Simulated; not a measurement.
**What other settings do to the phonons of PbS2 (model cell, started as fluorite)**

Aim: a phonon run on PbS2 (model cell, started as fluorite) at the usual settings, then tests of other inputs against it.

Method: DFT PBEsol, scalar-relativistic, plane waves, PAW.

Report form: the programs' logs are mostly left out.

The structure was built from a prototype and need not be the compound's stable phase.

### 1. Set-up

It takes space group Fm-3m (No. 225, cubic). The conventional cell has a = 6.648 Å, b = 6.648 Å, c = 6.648 Å, α = 90.00°, β = 90.00°, γ = 90.00°. Nearest to Pb lie 8 S at 2.88 Å. Nearest to S lie 4 Pb at 2.88 Å. Farther neighbours and most contacts between anions are not listed.

### 2. Linear response at the zone centre

The cell comes from relaxations at this level that are not shown. The zone centre comes first: it holds the modes that light can see, as far as symmetry allows. No field response is asked, since the mesh shows no gap.

The input, input.yaml:

```yaml
crystal:
  lattice:
    - [0.0, 3.3238060899, 3.3238060899]
    - [3.3238060899, 0.0, 3.3238060899]
    - [3.3238060899, 3.3238060899, 0.0]
  atoms:
    - { symbol: Pb, position: [0.0, 0.0, 0.0] }
    - { symbol: S, position: [0.25, 0.25, 0.25] }
    - { symbol: S, position: [0.75, 0.75, 0.75] }
kpoints:
  mp_grid: { grid: [12, 12, 12] }
hamiltonian:
  xc: pbesol
scf:
  occupations: { method: methfessel_paxton, width: 0.15 }
output:
  eigenvalues: true
phonons:
  method: dfpt
```

Command:

```console
dft run input.yaml --threads 4 --pin off --max-ram 7168MiB --backend cpu --events-out ev --progress --plain --runs-dir out
```

Run time: 21 s. Hardware: 4 threads of Arm Neoverse V1, shared host; peak memory 0.91 GiB; 77 s of CPU time.

Numbers from this step:

```
volume per atom                                         : 24.48 Å³
gap on the k-mesh                                       : 0 eV
sum-rule residual before enforcement                    : 5.88e-5 eV/Å²
point group                                             : m-3m
highest optical mode at the zone centre (no LO-TO term) : 116.6 cm⁻¹
lowest optical zone-centre mode                         : 108.6 cm⁻¹
```

Patterns of degenerate modes are one choice out of their space. Modes at Γ, with each element's share of the kinetic energy:

```
mode  frequency (cm⁻¹)  symmetry  Pb %  S %
   1               0.0  acoustic    76   24
   2               0.0  acoustic    76   24
   3               0.0  acoustic    76   24
   4             108.6       T2g     0  100
   5             108.6       T2g     0  100
   6             108.6       T2g     0  100
   7             116.6       T1u    24   76
   8             116.6       T1u    24   76
   9             116.6       T1u    24   76
```

Displacements in mode 5 (108.6 cm⁻¹), the largest set to 1:
```
Pb1  0.00  0.00  0.00
S2   0.23 -1.00  0.43
S3  -0.23  1.00 -0.43
```

Displacements in mode 9 (116.6 cm⁻¹), the largest set to 1:
```
Pb1  0.00  0.03 -0.31
S2   0.00 -0.10  1.00
S3   0.00 -0.10  1.00
```

Before it was imposed, the acoustic sum rule was missed by 5.9e-5 eV/Å². Small misses are needed for a sound result but don't prove that mesh and cutoff are converged. The lowest optical mode is real, 109 cm⁻¹.

### 3. Phonons on a q mesh

Stability and thermal properties need the whole zone. Linear response on a 4×4×4 q mesh gives force constants as far as a supercell of that size would.

Edit input.yaml of step 2 so:

```diff
@@ -19 +19,8 @@
   method: dfpt
+  qmesh: [4, 4, 4]
+  temperatures: { t_max: 1000, t_step: 50 }
+  qpath:
+    path:
+      - [[0.0, 0.0, 0.0], [0.5, 0.0, 0.5], [0.625, 0.25, 0.625]]
+      - [[0.375, 0.375, 0.75], [0.0, 0.0, 0.0], [0.5, 0.5, 0.5], [0.5, 0.25, 0.75], [0.5, 0.0, 0.5]]
+    npoints: 10
```

It took 10 min on 4 threads; peak memory 4 GiB; 41 min of CPU time.

This step gave:

```yaml
sum_rule_residual_before_enforcement: 6.09e-5 eV/Å²
lowest_frequency_on_the_path: -217.1 cm⁻¹
highest_frequency_on_the_path_or_at_a_solved_wavevector: 129.4 cm⁻¹
lowest_mode_on_the_q_mesh_acoustic_modes_at_gamma_apart: -217.1 cm⁻¹
```

Frequencies (cm⁻¹) solved at each irreducible wavevector; negative means imaginary. Frequencies by wavevector, by row:

```
q in reciprocal lattice units  star  mode 1  mode 2  mode 3  mode 4  mode 5  mode 6  mode 7  mode 8  mode 9
                        0 0 0     1       0       0       0   108.6   108.6   108.6   116.6   116.6   116.6
                     0 0 0.25     8   -63.2   -63.2   -40.6    44.3      89      89   101.8   108.9   108.9
                     0 0 -0.5     4  -140.3   -86.2   -80.2   -80.2    74.5    74.5    80.2    99.3    99.3
                  0 0.25 0.25     6     -85   -36.2   -36.2    28.8    75.4    75.4    91.5   129.4   129.4
                  0 0.25 -0.5    24  -150.6   -90.5   -84.2   -34.2     7.6    32.9      87   115.5   121.7
                 0 0.25 -0.25    12   -94.9   -64.1   -44.1   -38.6    29.5    46.2   100.1   109.7   122.2
                  0 -0.5 -0.5     3  -217.1   -75.3   -75.3   -59.7   -59.7    62.9    80.9   116.3   116.3
              0.25 -0.5 -0.25     6    -160  -111.9   -63.9   -49.7   -49.7    70.5    96.1    96.1   112.5
```

Symmetry leaves 8 wavevectors to solve. The lowest mode among them, the acoustic zeros apart, lies at q = (0, -0.5, -0.5) and is imaginary, 217.1i cm⁻¹, so the energy falls along it.

### 4. Test: SCF threshold 1e-05 eV

The change under test: SCF threshold 1e-05 eV. Left out, the threshold of a response run is 1e-10 eV or tighter, since second derivatives need a tighter ground state than energies do; the typed value is looser. Against the base run the input also has a 2×2×2 q mesh and a cap on SCF iterations.

Edit input.yaml of step 3 so:

```diff
@@ -15,2 +15,4 @@
   occupations: { method: methfessel_paxton, width: 0.15 }
+  max_iter: 80
+  convergence: { dr2_threshold: 1.0e-05 }
 output:
@@ -19,3 +21,3 @@
   method: dfpt
-  qmesh: [4, 4, 4]
+  qmesh: [2, 2, 2]
   temperatures: { t_max: 1000, t_step: 50 }
```

Wall time 70 s (4 threads); peak memory 1.6 GiB.

The run was cut off at the time limit after its SCF cycle had converged; no result of it is taken.

The program's message: “Warning: rende”

The fault put into the input: an SCF threshold too loose for phonons.

### 5. Test: Methfessel-Paxton smearing 0.05 eV

The change under test: Methfessel-Paxton smearing 0.05 eV. Smearing changes how the states near the Fermi level or the gap screen a displacement. Against the base run the input also has a 2×2×2 q mesh.

Edit input.yaml of step 4 so:

```diff
@@ -14,5 +14,3 @@
 scf:
-  occupations: { method: methfessel_paxton, width: 0.15 }
-  max_iter: 80
-  convergence: { dr2_threshold: 1.0e-05 }
+  occupations: { method: methfessel_paxton, width: 0.05 }
 output:
```

The job ended after 70 s (4 threads; peak memory 1.6 GiB).

The run was cut off at the time limit after its SCF cycle had converged; no result of it is taken.

The program's message: “Warning: rende”

### 6. Test: a typed displacement of 0.08 Å

The change under test: a typed displacement of 0.08 Å. A short step drowns in force noise and a long one picks up anharmonic terms. Against the base run the input also has finite displacements, to which this key belongs, in place of linear response, in a 2×2×2 supercell.

Edit input.yaml of step 5 so:

```diff
@@ -14,3 +14,3 @@
 scf:
-  occupations: { method: methfessel_paxton, width: 0.05 }
+  occupations: { method: methfessel_paxton, width: 0.15 }
 output:
@@ -18,4 +18,4 @@
 phonons:
-  method: dfpt
-  qmesh: [2, 2, 2]
+  method: fd
+  supercell: [2, 2, 2]
   temperatures: { t_max: 1000, t_step: 50 }
@@ -26 +26,2 @@
     npoints: 10
+  amplitude: 0.08
```

Elapsed: 2.1 min, on 4 threads; peak memory 3.5 GiB.

The run was cut off at the time limit after its SCF cycle had converged; no result of it is taken.

The program's message: “Warning: rende”

### 7. Results

```yaml
highest_optical_mode_at_the_zone_centre_no_lo_to_term_base: 117 cm⁻¹
lowest_optical_zone_centre_mode_base: 109 cm⁻¹
```

In words: With SCF threshold 1e-05 eV the run was stopped at its time limit after 70 s, which says nothing on the setting. With Methfessel-Paxton smearing 0.05 eV the run was stopped at its time limit after 70 s, which says nothing on the setting. With a typed displacement of 0.08 Å the run was stopped at its time limit after 124 s, which says nothing on the setting. The base run itself has imaginary modes: it ran to its end, but the structure is not a minimum. With no gap, or one that is small against the smearing, the frequencies hang on the k mesh and the smearing, most of all near Kohn anomalies. Spin-orbit coupling is left out, which can matter for the heavy elements here. The starting cell was built on a prototype and not taken from a measurement, so the phase need not exist. These are harmonic frequencies at zero temperature: anharmonic shifts, linewidths and thermal expansion are left out.

[Logs are printed without paths, hosts, clocks, repeated set-up lines and the standing remarks that a program may print on its own settings, such as how far it seeks lower states.]

[Hosts, paths, dates, database ids (printed as entryN), source tags and the programs' standing remarks are cut or masked in the printed files.]
